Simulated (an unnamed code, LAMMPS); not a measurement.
# Gaps and forces of liquid Al2O3 at 2363 K (220 atoms) up the ladder of functionals, part 2 of 4

What does exact exchange change in liquid Al2O3 at 2363 K (220 atoms)?

unnamed code; Kohn-Sham DFT, PBE, PAW (set soft_2), plane waves.

The cell: 88 Al and 132 O. The network of bonds at the start is that of the classical potential that made the cell. Only the Γ point is sampled, in a cell whose shortest periodic width is 14 Å.

So far. Step 3 (Plane-wave single point): The r.m.s. force component of 2.4 eV/Å and the pressure of 8.3 GPa set the scale for the differences below.

### Step 4. Functional HSE06

HSE06 mixes in a quarter of exact exchange at short range, which counters self-interaction, at a higher cost.

This step: Kohn-Sham DFT, HSE06, PAW (set soft_2), plane waves (unnamed code).

Input file input.yaml:

```yaml
crystal:
  lattice:
    - [13.6438, 0.0, 0.0]
    - [0.0, 13.6438, 0.0]
    - [0.0, 0.0, 13.6438]
  atoms:
    [... the 220 atom lines of step 3 ...]
kpoints:
  mp_grid: { grid: [1, 1, 1] }
hamiltonian:
  xc: hse06
scf:
  occupations: { method: fermi_dirac, width: 0.204 }
output:
  forces: true
  stress: true
  populations: true
  dos:
    method: { smearing: { sigma: 0.08 } }
    de: 0.1
    projected: { site_lists: { Al: [Al], O: [O] } }
  eigenvalues: true
```

On the command line:

```bash
$ dft run input.yaml --threads 10 --pin off --max-ram 102400MiB --backend cuda --events-out ev --progress --plain --runs-dir out
```

The log of the run:

```text
Warning: output.stress: scf.convergence.dr2_threshold = 1e-7 eV (the SCF's general default) is looser than the 1.6e-9 eV advised for a printed stress (1e-10 eV for each atom of the cell: 220, of which 16 are counted). What an SCF threshold leaves in a stress goes as its square root, and in the free energy as the threshold itself, and one threshold admits the most on a small cell: [...]
Warning: output.stress: scf.exx.energy_threshold = 1e-6 eV is looser than the 1.6e-7 eV advised for a stress under a hybrid functional (1e-8 eV for each atom of the cell: 220, of which 16 are counted). Every SCF of the exchange loop can meet its threshold on dr2 while the loop round them stops early: [...]
[...]
GPU FFT provider: cuFFT
GPU libraries: cuBLAS 13.8.2, cuFFT 12.4.0, cuSOLVER 12.3.4
Crystal: 220 atoms, lattice volume = 2539.838 Å³
Basis set: ecut = 420 eV, 49509 PW (Γ), exchange–correlation on 192×192×192 points (8 copies of the dense FFT grid, shifted against one another)
Bands: 778, of which v1, the nominal top of the filled ones, is band 528 counted from 1 (527 counted from 0)
Symmetry: 1 space group operations
[...]
k-points: 1
[...]
GPU buffer pool allocated for 884736 grid points (all kernels)
[...]
SCF iter   1: F=—  HF=-122398.050510 eV  |F-HF|=—  |Δ(HF+E_count)|=         —  Δρ=3.51e-3  dr2=4.74e-1  ethr=1.77e-3  ⟨swp⟩=17.0  Hψ=5342  notcnv=0  reapply=1
[...]
SCF iter  13: F=—  HF=-122398.044419 eV  |F-HF|=—  |Δ(HF+E_count)|=   6.75e-9  Δρ=2.76e-7  dr2=1.49e-9  ethr=2.90e-12 (applied; sched 1.00e-12)  ⟨swp⟩=5.0  Hψ=1326  notcnv=0
SCF iter  14: F=-122398.044419 eV  HF=-122398.044419 eV  |F-HF|=2.33e-10  |Δ(HF+E_count)|=   1.06e-9  Δρ=1.27e-7  dr2=2.62e-10  ethr=2.87e-12 (applied; sched 1.00e-12)  ⟨swp⟩=3.0  Hψ=1317  notcnv=0
SCF 1 converged in 14 iterations: F = -122398.044419 eV  dr2 = 2.62e-10
[...]
GPU FFT provider: cuFFT
GPU libraries: cuBLAS 13.8.2, cuFFT 12.4.0, cuSOLVER 12.3.4
[...]
GPU buffer pool allocated for 884736 grid points (all kernels)
[...]
Exchange kernel: α = 0.2500, screened, ω = 0.2079 Å⁻¹, Wigner–Seitz truncation, v(0) = 1012.2456 eV·Å³, q-mesh 1×1×1, nearest image of the exchange supercell L = 13.64 Å, pair-density grid 72×72×72, without the augmentation charges, whose exchange is taken in its separable form (sized by the pseudopotential files, [...]
Frozen-core exchange: fock
iter 1 solved again at ethr=1.17e-4 eV; its pass at ethr=1.00e-1 eV (dr2=1.24e0 eV) is discarded
SCF iter   1: F=—  HF=-122417.445271 eV  |F-HF|=—  |Δ(HF+E_count)|=         —  Δρ=7.29e-3  dr2=1.43e0  ethr=1.17e-4  ⟨swp⟩=6.0  Hψ=4108  notcnv=0
[...]
SCF iter   6: F=—  HF=-122417.355628 eV  |F-HF|=—  |Δ(HF+E_count)|=   1.22e-3  Δρ=2.49e-4  dr2=1.85e-3  ethr=5.00e-7  ⟨swp⟩=4.0  Hψ=1567  notcnv=0
SCF iter   7: F=-122417.355187 eV  HF=-122417.355223 eV  |F-HF|=3.62e-5  |Δ(HF+E_count)|=   4.05e-4  Δρ=5.58e-5  dr2=7.56e-5  ethr=1.42e-7  ⟨swp⟩=3.0  Hψ=1462  notcnv=0
SCF 2 stopped early in 7 iterations: F = -122417.355187 eV  dr2 = 7.56e-5
  Residual-converged pass: ⟨swp⟩=4.0  Hψ=2244  notcnv=0  max |occ|·‖R‖ = 4.5e-6 eV (tolerance 6.7e-6 eV)  dr2=7.28e-5  dr2_onsite=5.00e-6  max |Δocc| = 8.2e-10
[...]
hybrid outer 1: dexx = +4.600e-1 eV, tail = 5.39e-4 eV
GPU FFT provider: cuFFT
GPU libraries: cuBLAS 13.8.2, cuFFT 12.4.0, cuSOLVER 12.3.4
GPU buffer pool allocated for 884736 grid points (all kernels)
[...]
Frozen-core exchange: fock
SCF iter   1: F=—  HF=-122417.351483 eV  |F-HF|=—  |Δ(HF+E_count)|=         —  Δρ=4.14e-5  dr2=3.21e-5  ethr=2.55e-7  ⟨swp⟩=20.0  Hψ=3588  notcnv=3  reapply=1
[...]
SCF iter   6: F=—  HF=-122417.351490 eV  |F-HF|=—  |Δ(HF+E_count)|=   1.51e-8  Δρ=9.08e-7  dr2=2.23e-8  ethr=6.19e-12  ⟨swp⟩=8.0  Hψ=1706  notcnv=0  defer=9
SCF iter   7: F=-122417.351490 eV  HF=-122417.351490 eV  |F-HF|=4.66e-10  |Δ(HF+E_count)|=   4.69e-9  Δρ=1.98e-7  dr2=8.94e-10  ethr=3.32e-12 (applied; sched 1.76e-12)  ⟨swp⟩=5.0  Hψ=1354  notcnv=0  defer=6
SCF 3 converged in 7 iterations: F = -122417.351490 eV  dr2 = 8.94e-10
[...]
hybrid outer 2: dexx = +6.788e-6 eV, tail = 6.03e-8 eV, Δε = 3.32e-3 eV (about 3.87e-5 eV left of the loop's levels), ΔF = 4.61e-3 eV/Å (tail 2.59e-4)
hybrid SCF converged: 2 outer / 14 inner (+14 warm-up), last move |dexx| = 6.79e-6 eV, tail = 6.03e-8 eV
Stability not checked: this state was not tested for a lower state beside it, because the functional holds exact exchange (a hybrid, or Hartree-Fock), whose exchange loop this test does not read (fock_operator; see scf.lower_state_search)
Free energy (F): -122417.351491 eV
Frozen-core exchange: fock
[...]
Internal energy: -122417.338800 eV  (E = F + TS)
E sigma→0 (E₀):  -122417.345145 eV
Entropy (-TS):   -0.012691 eV (-0.058 meV/atom)
Fermi energy:    6.209997 eV
[...]
Σ components = -122417.351491   (vs F -122417.351491, Δ=0.00e0)
--- Forces (eV/Å), atoms counted from 1 ---
  atom   1  Al    -4.14954502    -2.02323863    -0.93161659
  atom   2  Al     0.85402547     1.58407640    -1.17723630
  atom   3  Al     0.44911148    -1.71212203     2.81550375
  atom   4  Al    -1.53063658     0.18590180     3.48066858
[...]
atom 220  O      1.28906586     0.36731178    -0.54745809
  max |Σ_I F_I| component: 2.00e-4 eV/Å
--- Stress (GPa, compression-positive) ---
        1.333687      -0.932612       0.209419
       -0.932616       4.141580      -0.260021
        0.209421      -0.260028       2.583028
  P = ⅓ Tr σ = 2.6861 GPa (26.861 kbar)
--- Band table (eV) ---
[...]
--- Löwdin populations: 220 sites ---
  site symbol       q [e]
     0     Al      1.5676
     1     Al      1.6068
     2     Al      1.6555
[...]
219      O      6.8150
  spilling = 0.009348 (of n_electrons = 1056.000000)
```

The job ended after 73 s (1 × NVIDIA H100 80GB HBM3 with 10 threads of AMD EPYC 7R13 (Zen 3), shared host; peak memory 11 GiB; 7.9 min of CPU time).

That memory is the host's; the program planned up to 9.6 GiB on the GPU.

The program notes that the exchange threshold is loose for the stress and the SCF threshold is loose for the stress.

Forces differ from the reference by 166 meV/Å r.m.s., 6.9 % of their size; the pressure by -5.6 GPa and the gap by +1.3 eV. It took 73 s and 28 cycles; the reference's time can't be set against it, since the two runs asked for unlike analyses.

Numbers from this run:

```
free energy                                      : -122417.3515 eV
free energy per atom                             : -556.4425 eV/atom
SCF cycles                                       : 28
pressure                                         : 2.686 GPa
r.m.s. force component                           : 2.415 eV/Å
longest force                                    : 12.86 eV/Å
Fermi energy                                     : 6.21 eV
gap (highest filled to lowest empty level) : 2.702 eV
spilling of the projection                       : 0.009348
```

Length of the force by element and coordination:

| element | coordination | atoms | mean length of the force (eV/Å) | spread | least | most |
| --- | --- | --- | --- | --- | --- | --- |
| Al | all | 88 | 4.36 | 2.28 | 0.616 | 12.9 |
| Al | 3 | 2 | 3.06 | 1.12 | 1.93 | 4.18 |
| Al | 4 | 38 | 4.71 | 2.31 | 0.659 | 12.9 |
| Al | 5 | 43 | 4.07 | 2.29 | 0.616 | 10.7 |
| Al | 6 | 5 | 4.60 | 1.59 | 2.12 | 6.87 |
| O | all | 132 | 3.13 | 1.81 | 0.308 | 9.96 |
| O | 2 | 22 | 3.04 | 1.48 | 0.560 | 6.50 |
| O | 3 | 81 | 3.32 | 1.79 | 0.308 | 8.80 |
| O | 4 | 29 | 2.67 | 2.01 | 0.463 | 9.96 |

Löwdin charges by element and coordination (they lack the spilled electrons, 0.045 e an atom on average):

| element | coordination | atoms | mean charge (e) | spread | least | most |
| --- | --- | --- | --- | --- | --- | --- |
| Al | all | 88 | 1.41 | 0.0412 | 1.32 | 1.51 |
| Al | 3 | 2 | 1.48 | 0.0018 | 1.48 | 1.48 |
| Al | 4 | 38 | 1.42 | 0.0435 | 1.35 | 1.51 |
| Al | 5 | 43 | 1.39 | 0.032 | 1.32 | 1.45 |
| Al | 6 | 5 | 1.38 | 0.0174 | 1.35 | 1.40 |
| O | all | 132 | -0.863 | 0.031 | -0.936 | -0.800 |
| O | 2 | 22 | -0.889 | 0.0274 | -0.936 | -0.836 |
| O | 3 | 81 | -0.866 | 0.026 | -0.917 | -0.816 |
| O | 4 | 29 | -0.834 | 0.0218 | -0.904 | -0.800 |

States in the cell by windows of 1 eV, zero at the Fermi level; the larger projections on atomic orbitals stand beside the total:

| from (eV) | to (eV) | total | O p | Al p | Al s |
| --- | --- | --- | --- | --- | --- |
| -10 | -9 | 50.3 | 38.9 | 4.3 | 5.7 |
| -9 | -8 | 78.5 | 61.7 | 8.7 | 5.8 |
| -8 | -7 | 99.4 | 80.7 | 11.2 | 4.5 |
| -7 | -6 | 115.7 | 98.3 | 11.4 | 2.8 |
| -6 | -5 | 124.3 | 110.7 | 8.7 | 1.7 |
| -5 | -4 | 124.9 | 114.9 | 5.9 | 1.1 |
| -4 | -3 | 111.2 | 104.6 | 3.6 | 0.6 |
| -3 | -2 | 49.8 | 47.2 | 1.3 | 0.2 |
| -2 | -1 | 10.0 | 9.5 | 0.3 | 0.0 |
| -1 | 1 | 0.0 | 0.0 | 0.0 | 0.0 |
| 1 | 2 | 2.1 | 0.2 | 0.3 | 1.1 |
| 2 | 3 | 10.7 | 2.0 | 3.8 | 2.9 |
| 3 | 4 | 19.1 | 3.1 | 7.2 | 5.1 |
| 4 | 5 | 33.3 | 5.3 | 14.3 | 7.8 |

The curve was stored every 0.10 eV, coarse against its broadening of 0.08 eV, so these counts are rough.

Between -25 and -10 eV lie 292 more states.

The levels nearest the highest filled one (over half full), pooled over k-points and spins:

| level less the highest filled one (eV) | occupation |
| --- | --- |
| -0.748 | 2 |
| -0.462 | 2 |
| -0.382 | 2 |
| -0.304 | 2 |
| -0.218 | 2.00 |
| 0 | 2.00 |
| 2.70 | 0.004 |
| 3.48 | 0 |
| 3.74 | 0 |
| 3.76 | 0 |
| 4.03 | 0 |
| 4.29 | 0 |

### Step 5. Functional r2SCAN (500 eV)

The meta-GGA r2SCAN uses the kinetic energy density as well as the density and its gradient. Besides, the cutoff goes from 420 to 500 eV.

This step: Kohn-Sham DFT, r2SCAN, PAW (set soft_2), plane waves (unnamed code).

input.yaml: that of step 4 with these lines changed.

```diff
@@ -10,3 +10,3 @@
 hamiltonian:
-  xc: hse06
+  xc: r2scan
 scf:
```

The log of the run:

```text
[...]
GPU FFT provider: cuFFT
GPU libraries: cuBLAS 13.8.2, cuFFT 12.4.0, cuSOLVER 12.3.4
Crystal: 220 atoms, lattice volume = 2539.838 Å³
Basis set: ecut = 500 eV, 64373 PW (Γ), exchange–correlation on 400×400×400 points (64 copies of the dense FFT grid, shifted against one another)
Bands: 778, of which v1, the nominal top of the filled ones, is band 528 counted from 1 (527 counted from 0)
Symmetry: 1 space group operations
[...]
k-points: 1
[...]
GPU buffer pool allocated for 1000000 grid points (all kernels)
[...]
SCF iter   1: F=—  HF=-122838.544704 eV  |F-HF|=—  |Δ(HF+E_count)|=         —  Δρ=9.04e-3  dr2=2.75e0  dr2_τ=1.45e1  ethr=1.77e-3  ⟨swp⟩=5.0  Hψ=3310  notcnv=0  defer=124
[...]
SCF iter  10: F=—  HF=-122845.750047 eV  |F-HF|=—  |Δ(HF+E_count)|=   2.41e-7  Δρ=1.92e-6  dr2=1.17e-7  dr2_τ=8.86e-9  ethr=8.14e-11  ⟨swp⟩=2.0  Hψ=1064  notcnv=0  defer=169
SCF iter  11: F=-122845.750047 eV  HF=-122845.750047 eV  |F-HF|=8.53e-9  |Δ(HF+E_count)|=   1.26e-7  Δρ=1.10e-6  dr2=3.02e-8  dr2_τ=2.95e-9  ethr=9.47e-12  ⟨swp⟩=20.0  Hψ=4192  notcnv=0
SCF 1 converged in 11 iterations: F = -122845.750047 eV  dr2 = 3.02e-8
[...]
SCF converged after 11 iterations
Free energy (F): -122845.750047 eV
[...]
Internal energy: -122845.663049 eV  (E = F + TS)
E sigma→0 (E₀):  -122845.706548 eV
Entropy (-TS):   -0.086998 eV (-0.395 meV/atom)
Fermi energy:    6.531550 eV
[...]
Σ components = -122845.750047   (vs F -122845.750047, Δ=0.00e0)
--- Forces (eV/Å), atoms counted from 1 ---
  atom   1  Al    -4.08711812    -1.98141539    -0.99049809
  atom   2  Al     0.83690244     1.64099071    -1.09942904
  atom   3  Al     0.38936661    -1.82573972     2.88650106
  atom   4  Al    -1.49907992     0.23836623     3.49087132
[...]
atom 220  O      1.24676017     0.31141703    -0.57270276
  max |Σ_I F_I| component: 3.44e-4 eV/Å
--- Stress (GPa, compression-positive) ---
        1.888041      -0.920227       0.209905
       -0.920197       4.666428      -0.271679
        0.209920      -0.271684       3.065278
  P = ⅓ Tr σ = 3.2066 GPa (32.066 kbar)
--- Band table (eV) ---
[...]
--- Löwdin populations: 220 sites ---
  site symbol       q [e]
     0     Al      1.5653
     1     Al      1.6042
     2     Al      1.6513
[...]
219      O      6.8140
  spilling = 0.009222 (of n_electrons = 1056.000000)
```

The job ended after 5.2 s (1 × NVIDIA H100 80GB HBM3 with 10 threads; peak memory 1.6 GiB).

That memory is the host's; the program planned up to 9 GiB on the GPU.

Forces differ from the reference by 126 meV/Å r.m.s., 5.2 % of their size; the pressure by -5.1 GPa and the gap by +0.45 eV.

### Step 6. Functional LDA

LDA has no gradient correction and tends to overbind.

This step: Kohn-Sham DFT, LDA, PAW (set soft_2), plane waves (unnamed code).

input.yaml: that of step 5 with these lines changed.

```diff
@@ -10,3 +10,3 @@
 hamiltonian:
-  xc: r2scan
+  xc: lda
 scf:
```

The log of the run:

```text
[...]
GPU FFT provider: cuFFT
GPU libraries: cuBLAS 13.8.2, cuFFT 12.4.0, cuSOLVER 12.3.4
Crystal: 220 atoms, lattice volume = 2539.838 Å³
Basis set: ecut = 420 eV, 49509 PW (Γ)
Bands: 778, of which v1, the nominal top of the filled ones, is band 528 counted from 1 (527 counted from 0)
Symmetry: 1 space group operations
[...]
k-points: 1
[...]
GPU buffer pool allocated for 884736 grid points (all kernels)
[...]
SCF iter   1: F=—  HF=-118645.203840 eV  |F-HF|=—  |Δ(HF+E_count)|=         —  Δρ=1.46e-2  dr2=5.24e0  ethr=1.77e-3  ⟨swp⟩=5.0  Hψ=3326  notcnv=0  defer=108
[...]
SCF iter  11: F=—  HF=-118643.636502 eV  |F-HF|=—  |Δ(HF+E_count)|=   1.10e-7  Δρ=2.99e-6  dr2=2.23e-7  ethr=9.47e-12  ⟨swp⟩=20.0  Hψ=4299  notcnv=0
SCF iter  12: F=-118643.636502 eV  HF=-118643.636502 eV  |F-HF|=6.16e-9  |Δ(HF+E_count)|=   2.48e-8  Δρ=8.68e-7  dr2=2.18e-8  ethr=9.47e-12  ⟨swp⟩=2.0  Hψ=2345  notcnv=0
SCF 1 converged in 12 iterations: F = -118643.636502 eV  dr2 = 2.18e-8
[...]
SCF converged after 12 iterations
Free energy (F): -118643.636502 eV
[...]
Internal energy: -118643.383290 eV  (E = F + TS)
E sigma→0 (E₀):  -118643.509896 eV
Entropy (-TS):   -0.253211 eV (-1.151 meV/atom)
Fermi energy:    6.139166 eV
[...]
Σ components = -118643.636502   (vs F -118643.636502, Δ=0.00e0)
--- Forces (eV/Å), atoms counted from 1 ---
  atom   1  Al    -3.84836081    -1.89847002    -0.89770978
  atom   2  Al     0.75136896     1.52729073    -1.07967164
  atom   3  Al     0.28976994    -1.77815438     2.62315622
  atom   4  Al    -1.44576782     0.28633745     3.38317199
[...]
atom 220  O      1.10620094     0.32717391    -0.51815051
  max |Σ_I F_I| component: 2.55e-4 eV/Å
--- Stress (GPa, compression-positive) ---
       -1.309928      -0.916179       0.206289
       -0.916179       1.302957      -0.236992
        0.206289      -0.236992      -0.216865
  P = ⅓ Tr σ = -0.0746 GPa (-0.746 kbar)
--- Band table (eV) ---
[...]
--- Löwdin populations: 220 sites ---
  site symbol       q [e]
     0     Al      1.6629
     1     Al      1.7115
     2     Al      1.7525
[...]
219      O      6.7419
  spilling = 0.009117 (of n_electrons = 1056.000000)
```

The job ended after 3.9 s (1 × NVIDIA H100 80GB HBM3 with 10 threads; peak memory 1.4 GiB; 6.9 s of CPU time).

That memory is the host's; the program planned up to 7.5 GiB on the GPU.

Forces differ from the reference by 169 meV/Å r.m.s., 7.0 % of their size; the pressure by -8.3 GPa and the gap by -0.066 eV.

(Continued in part 3 of 4.)

[Logs are printed without paths, hosts, clocks, repeated set-up lines and the standing remarks that a program may print on its own settings, such as how far it seeks lower states.]

[Hosts, paths, dates, database ids (printed as entryN), source tags and the programs' standing remarks are cut or masked in the printed files.]
